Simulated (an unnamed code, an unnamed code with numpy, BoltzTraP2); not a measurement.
## Sr2SeO (invented, alpha-NaFeO2 type): |S| of holes against n = N_ionised, fitted and tested on a withheld row

System: Sr2SeO (invented, alpha-NaFeO2 type), 1 O, 1 Se and 2 Sr in the cell, space group R-3m. Cell as run: a = 7.026, b = 7.026, c = 7.026 Å, angles 32.8, 32.8, 32.8°, 4 atoms. From the study “What limits the mobility in Sr2SeO (invented, alpha-NaFeO2 type)”.

Method: DFT PBEsol, scalar-relativistic, plane waves, PAW (unnamed code). Settings shared by all rows: cutoff 420 eV. The relaxation-time mobilities include in-scattering, computed again from the inputs after a first pass without it. The continuum model cannot tell whether a carrier traps itself on a few atoms, as holes do in many halides and oxides. Two models stand side by side: the polaron model dresses the carrier and counts polar modes alone, while the relaxation-time model keeps the bare mass and adds acoustic and impurity scattering, so their mobilities need not agree. Hellwarth's formula also reads low where kT is well under the phonon energy, by about 3kT/2ħω. These are closed-form models on parabolic, isotropic bands, good for trends.

Parabolic valleys; elastic rates added, polar scattering with in-scattering (Rode's ladder).

Computed values, one withheld:

```csv
n = N_ionised (cm⁻³),|S| of holes (μV/K)
1.000e15,?
1.000e16,910
1.000e17,712
1.000e18,517
1.000e19,327
1.000e20,159
```

**Question.** Choose a law, fit it, and give the withheld |S| of holes (n = N_ionised = 1.000e15 cm⁻³).

**Law.** For a non-degenerate semiconductor the Seebeck coefficient moves by (k/e) ln 10 = 198 μV/K for each decade of carriers, a straight line in log10 n. Only rows with |S| over 200 μV/K (a picked bound, near the onset of degeneracy) and past any maximum of |S| are used. In symbols, S = c0 + c1 log10 n, with |S| of holes in μV/K.

**Fit.** Least squares on 4 rows: the means are 17.5 for log10 n and 616.5 for the value; the sums about the means are Sxx = 5 and Sxy = -972. So c1 = Sxy/Sxx = -194.4 and c0 = 616.5 − c1 × 17.5 = 4018.5.

```csv
n = N_ionised (cm⁻³),log10 n,computed,fit,computed − fit
1.000e16,16,910,908.1,1.9
1.000e17,17,712,713.7,-1.7
1.000e18,18,517,519.3,-2.3
1.000e19,19,327,324.9,2.1
```

The slope is -194 μV/K a decade, 98 % of the non-degenerate 198.

**Prediction.** At n = N_ionised = 1.000e15 cm⁻³, log10 n = 15, so the law predicts 1102.5 μV/K. The computed value is 1108 μV/K, 5.5 above the prediction (0.5 % of it). The row lies beyond the fitted rows, so this is an extrapolation. The miss is 2.7 times the rms residual of the fit, 2.0.

Measured cost of this study's runs, whether or not they are used above (Sr2SeO, 4 atoms), all on 2 threads of Arm Neoverse V2, shared host:

| program | run | level | k-mesh | cutoff | dense mesh | runs | wall time |
| --- | --- | --- | --- | --- | --- | --- | --- |
| unnamed code | SCF | PBEsol | 6×6×6 | 420 eV | – | 3 | 1.9 to 2.7 s each |
| unnamed code | cell relaxation | PBEsol | 6×6×6 | 420 eV | – | 1 | 12 s |
| unnamed code | cell relaxation | PBEsol | 9×9×9 | 420 eV | – | 3 | 21 to 26 s each |
| unnamed code | SCF, dense-mesh levels and bands, from a saved state | PBEsol | 9×9×9 | 420 eV | 18×18×18 | 1 | 28 s |
| unnamed code | SCF and states at listed k-points, from a saved state | PBEsol | 9×9×9 | 420 eV | – | 1 | 11 s |
| BoltzTraP2 | BoltzTraP2 interpolation and integration | PBEsol | – | – | 18×18×18 | 1 | 7.3 s |
| unnamed code | relaxation of atoms and states at listed k-points | PBEsol | 6×6×6 | 420 eV | – | 6 | 6.7 to 16 s each |
| unnamed code | SCF | PBEsol, spin-orbit | 6×6×6 | 420 eV | – | 1 | 21 s |
| unnamed code | DFPT phonons | PBEsol | 9×9×9 | 420 eV | – | 1 | 5.6 min |

[Launcher and loader lines and one remark on files are left out of these logs.]

[Logs are printed without paths, hosts, clocks, repeated set-up lines and the standing remarks that a program may print on its own settings, such as how far it seeks lower states.]

[Hosts, paths, dates, database ids (printed as entryN), source tags and the programs' standing remarks are cut or masked in the printed files.]
